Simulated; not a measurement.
# ScAs (model cell, started as CsCl type): following an unstable mode, part 3 of 3

Aim: this structure of ScAs (model cell, started as CsCl type) is to be tested for unstable modes, and one is followed downhill.

DFT PBE, scalar-relativistic, plane waves, PAW; PAW set soft_1.

So far. Step 4 (The mode frozen in, largest atomic shift 0.32 Å): The run ends at a pressure of 1.41 GPa, with forces up to 0.031 eV/Å. Step 5 (Energy along the mode, all amplitudes (two of the runs …): The lowest of the steps tried is at 0.32 Å, 27.5 meV/atom below the parent; the bottom of the well need not coincide with a step.

The structure was built from a prototype and need not be the compound's stable phase.

## 7. The new phase in its own primitive cell (continued)

Step by step:

```tsv
step	energy less that of the first step (eV)	largest force component (eV/Å)	pressure (GPa)	volume (Å³)
1	0.0000	0.0000	0.09	81.88
2	-0.0026	0.0000	0.05	82.04
3	-0.0030	0.0000	-0.05	82.10
4	-0.0031	0.0000	0.00	82.05
5*	-0.0031	0.0000	0.00	82.05
```

Relaxation steps marked * repeat the geometry before them on a plane-wave basis chosen anew for their cell, so energy and pressure can jump there.

Forces are held to the 24 operations that the run works with; a distortion that breaks them can't arise in this run.

```tsv
conventional cell, symmetrised	before	after	change
a (Å)	3.999	3.982	-0.4 %
b (Å)	3.999	3.982	-0.4 %
c (Å)	5.913	5.976	+1.1 %
volume (Å³/atom)	20.47	20.51	+0.2 %
```

The relaxed structure:

```cif
data_structure
_symmetry_space_group_name_H-M 'P 1'
_symmetry_Int_Tables_number 1
_cell_length_a 3.9819
_cell_length_b 3.9819
_cell_length_c 5.9755
_cell_angle_alpha 90.000
_cell_angle_beta 90.000
_cell_angle_gamma 120.000
_cell_volume 82.05
loop_
_atom_site_label
_atom_site_type_symbol
_atom_site_fract_x
_atom_site_fract_y
_atom_site_fract_z
_atom_site_occupancy
Sc1 Sc 0.33333 0.66667 0.75000 1
Sc2 Sc 0.66667 0.33333 0.25000 1
As3 As 0.00000 0.00000 0.00000 1
As4 As 0.00000 0.00000 0.50000 1
```

This step gave:

| Property | Result |
| --- | --- |
| pressure | 0.001610 GPa |
| volume per atom | 20.51 Å³ |

The forces vanish by symmetry and the pressure is 0.002 GPa, within the tolerances set. The cell now holds 20.51 Å³/atom.

## 8. Modes of the new phase, k-mesh 12×12×8

A relaxed structure may still be a saddle point, so its zone-centre modes are computed. No field response is asked, since the mesh shows no gap.

Contents of input.yaml:

```yaml
crystal:
  lattice:
    - [3.9819389677, 0.0, 0.0]
    - [-1.9909694839, 3.4484603023, 0.0]
    - [0.0, 0.0, 5.97550155]
  atoms:
    - { symbol: Sc, position: [0.3333333333, 0.6666666667, 0.75] }
    - { symbol: Sc, position: [0.6666666667, 0.3333333333, 0.25] }
    - { symbol: As, position: [0.0, 0.0, 0.0] }
    - { symbol: As, position: [0.0, 0.0, 0.5] }
kpoints:
  mp_grid: { grid: [12, 12, 8] }
hamiltonian:
  xc: pbe
  pseudopotentials: { kind: paw, paw: { folder: soft_1 } }
scf:
  occupations: { method: methfessel_paxton, width: 0.2 }
output:
  eigenvalues: true
phonons:
  method: dfpt
```

On the command line:

```bash
$ dft run input.yaml --threads 4 --pin off --max-ram 10240MiB --backend cpu --events-out ev --progress --plain --runs-dir out
```

Numbers of over 12 decimals in the logs are rounded to 6 here.

The log of the run:

```text
[...]
Crystal: 4 atoms, lattice volume = 82.053 Å³
Basis set: ecut = 420 eV, 1591 PW (Γ), exchange–correlation on 54×54×80 points (8 copies of the dense FFT grid, shifted against one another)
Bands: 32, of which v1, the nominal top of the filled ones, is band 26 counted from 1 (25 counted from 0)
Symmetry: 24 space group operations
k-points: 320 of 1152 (irreducible under 2 space group operations, time reversal used)
[...]
SCF iter   1: F=—  HF=-13989.260645 eV  |F-HF|=—  |Δ(HF+E_count)|=         —  Δρ=4.24e-2  dr2=1.94e0  ethr=3.10e-3  ⟨swp⟩=5.0  Hψ=33300  notcnv=0
[...]
SCF iter  12: F=-13988.765878 eV  HF=-13988.765878 eV  |F-HF|=9.09e-12  |Δ(HF+E_count)|=  7.28e-12  S|Δr|=    0.00e0  Δρ=1.74e-8  dr2=1.77e-13  ethr=1.00e-12  ⟨swp⟩=7.1  Hψ=44617  notcnv=0
SCF 1 converged in 12 iterations: F = -13988.765878 eV  dr2 = 1.77e-13
[...]
DFPT response loops at Γ: preconditioner auto → Kerker (q_TF=auto, 2.529 Å⁻¹) (partly filled bands, converged f_vac=0.000); β = 1.00, the filter's whole step (`scf.mixing.beta` (0.50) is not read by the response loops under this deck's `scf.mixing.preconditioner`; to damp them name `kerker` or `kerker_dos`, under which they read `scf.mixing.beta`, and type it under 1.00, their step now; both keys bind the ground state too); Broyden in place of MSR1
SCF converged after 12 iterations
[...]
Free energy (F): -13988.765878 eV
[...]
Internal energy: -13988.770803 eV  (E = F + TS)
E sigma→0 (E₀):  -13988.767109 eV
Entropy (-TS):   0.004925 eV (1.231 meV/atom)
Fermi energy:    11.409292 eV
[...]
--- Band table (eV; the first three rows and the last of 320) ---
  k-point 0: bands = [... 22 lower, 8.5995, 10.3229, 10.3229, 11.7217, 11.8489, 11.8489, 11.9637, 11.9637, ... 2 higher]
  k-point 1: bands = [... 22 lower, 8.6323, 10.1501, 10.1501, 11.5616, 12.0290, 12.0290, 12.0570, 12.0570, ... 2 higher]
  k-point 2: bands = [... 22 lower, 8.7319, 9.8020, 9.8020, 10.8581, 12.2165, 12.2165, 12.4798, 12.4798, ... 2 higher]
  k-point 319: bands = [... 22 lower, 8.2253, 8.2253, 8.9723, 8.9723, 12.0474, 12.0474, 13.2549, 13.2549, ... 2 higher]
--- Phonons (Γ-DFPT): 4 representative perturbations + reference, on 320 of 1152 k-points (Σ response iterations 12) ---
  k mesh reduced under 2 symmetry operations, with k and −k counted as one. Each operation leaves every solved perturbation unchanged. A smaller set is not used because it would not reduce the number of displacements times k-points to solve
  ASR residual: 8.915e-6 → 0.000e0 eV/Å²; symmetrization residual: 1.862e-6 eV/Å²
  ASR residual per site (eV/Å²): 6.86e-6 6.86e-6 8.92e-6 8.92e-6
  Γ frequencies (cm⁻¹): 0.00 0.00 0.00 163.15 163.15 196.94 196.94 200.64 202.67 241.79 283.51 283.51
  non-analytic LO–TO correction: not included (Born effective charges unavailable; polar crystals: no LO–TO splitting at Γ)
```

Elapsed: 93 s, on 4 threads of Arm Neoverse V2, shared host; peak memory 3 GiB.

This step gave:

- sum-rule residual before enforcement: 8.92e-6 eV/Å²
- point group: 6/mmm
- highest optical mode at the zone centre (no LO-TO term): 283.5 cm⁻¹
- lowest optical zone-centre mode: 163.2 cm⁻¹

Patterns of degenerate modes are one choice out of their space. The modes at Γ (shares of kinetic energy by element, %):

```tsv
mode	frequency (cm⁻¹)	symmetry	Sc %	As %
1	0.0	acoustic	37	63
2	0.0	acoustic	38	62
3	0.0	acoustic	38	62
4	163.2	E2u	0	100
5	163.2	E2u	0	100
6	196.9	E2g	100	0
7	196.9	E2g	100	0
8	200.6	B2u	0	100
9	202.7	A2u	62	38
10	241.8	B1g	100	0
11	283.5	E1u	62	38
12	283.5	E1u	62	38
```

Displacements in mode 4 (163.2 cm⁻¹), the largest set to 1:
```
Sc1  0.00  0.00  0.00
Sc2  0.00  0.00  0.00
As3  0.07  1.00  0.00
As4 -0.07 -1.00  0.00
```

Displacements in mode 11 (283.5 cm⁻¹), the largest set to 1:
```
Sc1  0.00  1.00  0.00
Sc2  0.00  1.00  0.00
As3  0.00 -0.60  0.00
As4  0.00 -0.60  0.00
```

Before it was imposed, the acoustic sum rule was missed by 8.9e-6 eV/Å². Small misses are needed for a sound result but don't prove that mesh and cutoff are converged. The lowest optical mode is real, 163 cm⁻¹.

## 9. Results

| Item | Value |
| --- | --- |
| unstable mode of the parent | q = (0, 0, -0.5), 139i cm⁻¹ |
| depth at the lowest point sampled | 27.5 meV/atom |
| largest atomic shift at that point | 0.32 Å |
| space group reached (within 0.01 Å) | P6_3/mmc |
| energy gained over the parent (first relaxation, on the mesh of the frozen mode) | 320 meV/atom |
| volume per atom, phase reached | 20.5 Å³ |
| lowest optical zone-centre mode, phase reached | 163 cm⁻¹ |
| highest optical mode at the zone centre (no LO-TO term), phase reached | 284 cm⁻¹ |

Along this mode the structure falls into P6_3/mmc, 320 meV/atom below the parent. At the parent's cell the well is 27.55 meV/atom deep on the steps tried, with its lowest point at a shift of 0.32 Å. Relaxing atoms and cell changes the gain by +292.09 meV/atom against the lowest step (energies at zero smearing). Most of the total comes from this relaxation. The new phase has no imaginary mode at the zone centre of its cell; other wavevectors were not checked. Of the 4 patterns followed to their end from this parent, this one reaches the lowest energy. Each path keeps the symmetry of its pattern, so a lower phase may lie along a pattern not tried. With no gap, or one that is small against the smearing, the frequencies hang on the k mesh and the smearing, most of all near Kohn anomalies. The starting cell was built on a prototype and not taken from a measurement, so the phase need not exist.

[Logs are printed without paths, hosts, clocks, repeated set-up lines and the standing remarks that a program may print on its own settings, such as how far it seeks lower states.]

[Hosts, paths, dates, database ids (printed as entryN), source tags and the programs' standing remarks are cut or masked in the printed files.]
